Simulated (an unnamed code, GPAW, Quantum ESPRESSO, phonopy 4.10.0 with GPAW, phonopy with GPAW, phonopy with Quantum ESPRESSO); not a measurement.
# KBiS3 (Pm-3m): converging finite-displacement phonons, part 2 of 2

Which setting is enough for the force constants of KBiS3 (Pm-3m)?

Quantum ESPRESSO 7.5; DFT LDA, scalar-relativistic, plane waves, JTH PAW pseudopotentials (first level; the others are named where they enter).

So far, highest optical zone-centre mode (no LO-TO term) (cm⁻¹): step 5 (force constants by phonopy, Quantum ESPRESSO LDA (own cell)) 246; step 10 (from forces to phonons, shift 0.001 Å, LDA, phonopy 4.10.0 with GPAW) 242; step 13 (force constants by phonopy, shift 0.005 Å, LDA, phonopy 4.10.0 with GPAW) 242; step 16 (force constants by phonopy, shift 0.05 Å, LDA, phonopy 4.10.0 with GPAW) 243; step 19 (force constants by phonopy, shift 0.1 Å, LDA, phonopy 4.10.0 with GPAW) 247.

The structure was built from a prototype and need not be the compound's stable phase.

**20. Side by side: Quantum ESPRESSO LDA JTH PAW 40 (own cell) and GPAW LDA 600, shift 0.1 A (continued)**

Mode numbers are those of the first run; the acoustic modes at Γ are left out. Frequencies side by side, by row:

```tsv
q (reciprocal lattice)	mode	Quantum ESPRESSO LDA JTH PAW 40 (own cell) (cm⁻¹)	GPAW LDA 600, shift 0.1 A (cm⁻¹)
0 0 0	1	-81.89	-82.49
0 0 0	2	-81.89	-82.49
0 0 0	3	-81.89	-82.49
0 0 0	4	-67.6	-69.4
0 0 0	5	-67.6	-69.4
0 0 0	6	-67.6	-69.4
0 0 0	10	45.04	44.7
0 0 0	11	45.04	44.7
0 0 0	12	45.04	44.7
0 0 0	13	245.7	246.5
0 0 0	14	245.7	246.5
0 0 0	15	245.7	246.5
```

The largest difference on the solved modes is 1.80 cm⁻¹, 0.73 % of the first level's highest frequency.

**21. Displaced cells, shift 0.2 Å**

forces.py

```python
import os
import numpy as np
from ase.io import read, write
from gpaw import GPAW, PW, FermiDirac
from glob import glob
from ase.parallel import parprint, world

def calculator(label):
    return GPAW(mode=PW(600), xc='LDA', kpts={'size': (8, 8, 8), 'gamma': True}, occupations=FermiDirac(0.1),
                convergence={'forces': 1e-4, 'density': 1e-7}, maxiter=200, txt=label + '.txt')

forces = []
for name in sorted(glob('POSCAR-*')):
    atoms = read(name, format='vasp')
    atoms.calc = calculator(name.replace('POSCAR', 'disp'))
    forces.append(atoms.get_forces())
    parprint(name, 'energy', round(atoms.get_potential_energy(), 6), 'eV  largest force', round(float(abs(forces[-1]).max()), 5), 'eV/A', flush=True)
if world.rank == 0:
    np.save('forces.npy', np.array(forces))
```

POSCAR

```
K  Bi S 
 1.0000000000000000
     5.1724841000000010    0.0000000000000000    0.0000000000000000
     0.0000000000000000    5.1724841000000010    0.0000000000000000
     0.0000000000000000    0.0000000000000000    5.1724841000000010
 K   Bi  S  
   1   1   3
Direct
  0.0000000000000000  0.0000000000000000  0.0000000000000000
  0.5000000000000000  0.5000000000000000  0.5000000000000000
  0.5000000000000000  0.5000000000000000  0.0000000000000000
  0.5000000000000000  0.0000000000000000  0.5000000000000000
  0.0000000000000000  0.5000000000000000  0.5000000000000000
```

displace.py

```python
import phonopy
from phonopy.interface.calculator import read_crystal_structure, write_supercells_with_displacements

cell, info = read_crystal_structure('POSCAR', interface_mode='vasp')
ph = phonopy.Phonopy(cell, supercell_matrix=[1, 1, 1], primitive_matrix='P')
ph.generate_displacements(distance=0.2)
write_supercells_with_displacements('vasp', ph.supercell, ph.supercells_with_displacements)
ph.save('phonopy_disp.yaml')
print(len(ph.supercells_with_displacements), 'displaced supercells of', len(ph.supercell), 'atoms')
```

Run with:

```bash
> python displace.py
> mpirun -n 4 gpaw python forces.py
```

The largest force components lie between 0.051 and 1.4 eV/Å.

**22. From forces to phonons, shift 0.2 Å**

phonons.py

```python
import numpy as np
import phonopy

ph = phonopy.load('phonopy_disp.yaml', produce_fc=False, is_nac=False)
f = np.load('forces.npy')
ph.forces = f - f.mean(axis=1, keepdims=True)
ph.produce_force_constants()
ph.symmetrize_force_constants()
ph.run_qpoints([[0, 0, 0]])
print('THz', np.round(ph.qpoints.frequencies[0], 3))
ph.set_irreps([0, 0, 0], degeneracy_tolerance=0.05)
ph.show_irreps()
```

Run with:

```bash
> python phonons.py
```

The highest optical mode goes from 246 cm⁻¹ in the first run to 260 cm⁻¹ in the same cell.

**23. Side by side: Quantum ESPRESSO LDA JTH PAW 40 (own cell) and GPAW LDA 600, shift 0.2 A**

Numbers from this step:

```yaml
root_mean_square_difference: 8.18 cm⁻¹
largest_difference: 14.58 cm⁻¹
```

Optical modes, paired by symmetry label. Frequencies side by side, by row:

```tsv
q (reciprocal lattice)	mode	Quantum ESPRESSO LDA JTH PAW 40 (own cell) (cm⁻¹)	GPAW LDA 600, shift 0.2 A (cm⁻¹)
0 0 0	1	-81.89	-84.58
0 0 0	2	-81.89	-84.58
0 0 0	3	-81.89	-84.58
0 0 0	4	-67.6	-74.4
0 0 0	5	-67.6	-74.4
0 0 0	6	-67.6	-74.4
0 0 0	10	45.04	46.33
0 0 0	11	45.04	46.33
0 0 0	12	45.04	46.33
0 0 0	13	245.7	260.3
0 0 0	14	245.7	260.3
0 0 0	15	245.7	260.3
```

The largest difference on the solved modes is 14.6 cm⁻¹, 5.9 % of the first level's highest frequency, on a mode that goes from 246 to 260 cm⁻¹.

**24. All levels side by side**

Results are set side by side.

Optical modes at the zone centre, no LO-TO term. Levels:

```tsv
level	volume (Å³/atom)	highest (cm⁻¹)	median (cm⁻¹)	lowest optical (cm⁻¹)	imaginary modes
Quantum ESPRESSO LDA JTH PAW 40 (own cell)	27.68	245.7	-11.3	-81.9	6
GPAW LDA 600, shift 0.02 A	27.68	242.1	-11.7	-81.8	6
GPAW LDA 600, shift 0.001 A	27.68	241.9	-11.7	-81.8	6
GPAW LDA 600, shift 0.005 A	27.68	242	-11.7	-81.8	6
GPAW LDA 600, shift 0.05 A	27.68	243.1	-11.8	-81.9	6
GPAW LDA 600, shift 0.1 A	27.68	246.5	-12.4	-82.5	6
GPAW LDA 600, shift 0.2 A	27.68	260.3	-14	-84.6	6
```

The highest mode spans 241.9 to 260.3 cm⁻¹ over the rows.

**25. What came out**

| Property | Result |
| --- | --- |
| space group after relaxation | Pm-3m |
| highest and lowest optical mode, Quantum ESPRESSO LDA JTH PAW 40 (own cell) | 246 and -82 cm⁻¹ |
| highest and lowest optical mode, GPAW LDA 600, shift 0.02 A | 242 and -82 cm⁻¹ |
| highest and lowest optical mode, GPAW LDA 600, shift 0.001 A | 242 and -82 cm⁻¹ |
| highest and lowest optical mode, GPAW LDA 600, shift 0.005 A | 242 and -82 cm⁻¹ |
| highest and lowest optical mode, GPAW LDA 600, shift 0.05 A | 243 and -82 cm⁻¹ |
| highest and lowest optical mode, GPAW LDA 600, shift 0.1 A | 246 and -82 cm⁻¹ |
| highest and lowest optical mode, GPAW LDA 600, shift 0.2 A | 260 and -85 cm⁻¹ |
| highest optical zone-centre mode (no LO-TO term) (first level) | 245.7 cm⁻¹ |

What this shows: Beside shift 0.02 A, shift 0.001 A, shift 0.005 A and shift 0.05 A hold all modes within the tolerance of 2 cm⁻¹, while shift 0.2 A moves one by 18.1 cm⁻¹. Against the plane-wave reference shift 0.02 A misses by 0.75 % of its highest frequency (root mean square), an offset that the series doesn't resolve (program, basis, potentials); shift 0.1 A comes nearer, at 0.43 %. With Quantum ESPRESSO LDA the optical modes of KBiS3 at the zone centre run from 82i to 246 cm⁻¹, so the structure is a saddle point at this level. Every level has imaginary modes at the zone centre, so this structure is a saddle point. All members share one cell. Only the limit of small shifts gives harmonic frequencies; anharmonic terms grow as the square of the shift, soonest in soft modes. Linewidths and thermal expansion are left out. Spin-orbit coupling is left out, which can matter for the heavy elements here. The functional closes or nearly closes the gap here, so the crystal was run with smearing as for a metal, whatever it is in nature. The unnamed code's run uses PAW files made for PBE under another functional. The structure is a hypothetical one, built on a prototype. The electrons are smeared by 0.1 eV in the forces, which acts like an electron temperature; in a metal or semimetal, modes can move by several per cent with it and with the k mesh.

[Host names and launcher messages were left out of these logs when they were recorded.]

[Logs are printed without paths, hosts, clocks, repeated set-up lines and the standing remarks that a program may print on its own settings, such as how far it seeks lower states.]

[Hosts, paths, dates, database ids (printed as entryN), source tags and the programs' standing remarks are cut or masked in the printed files.]
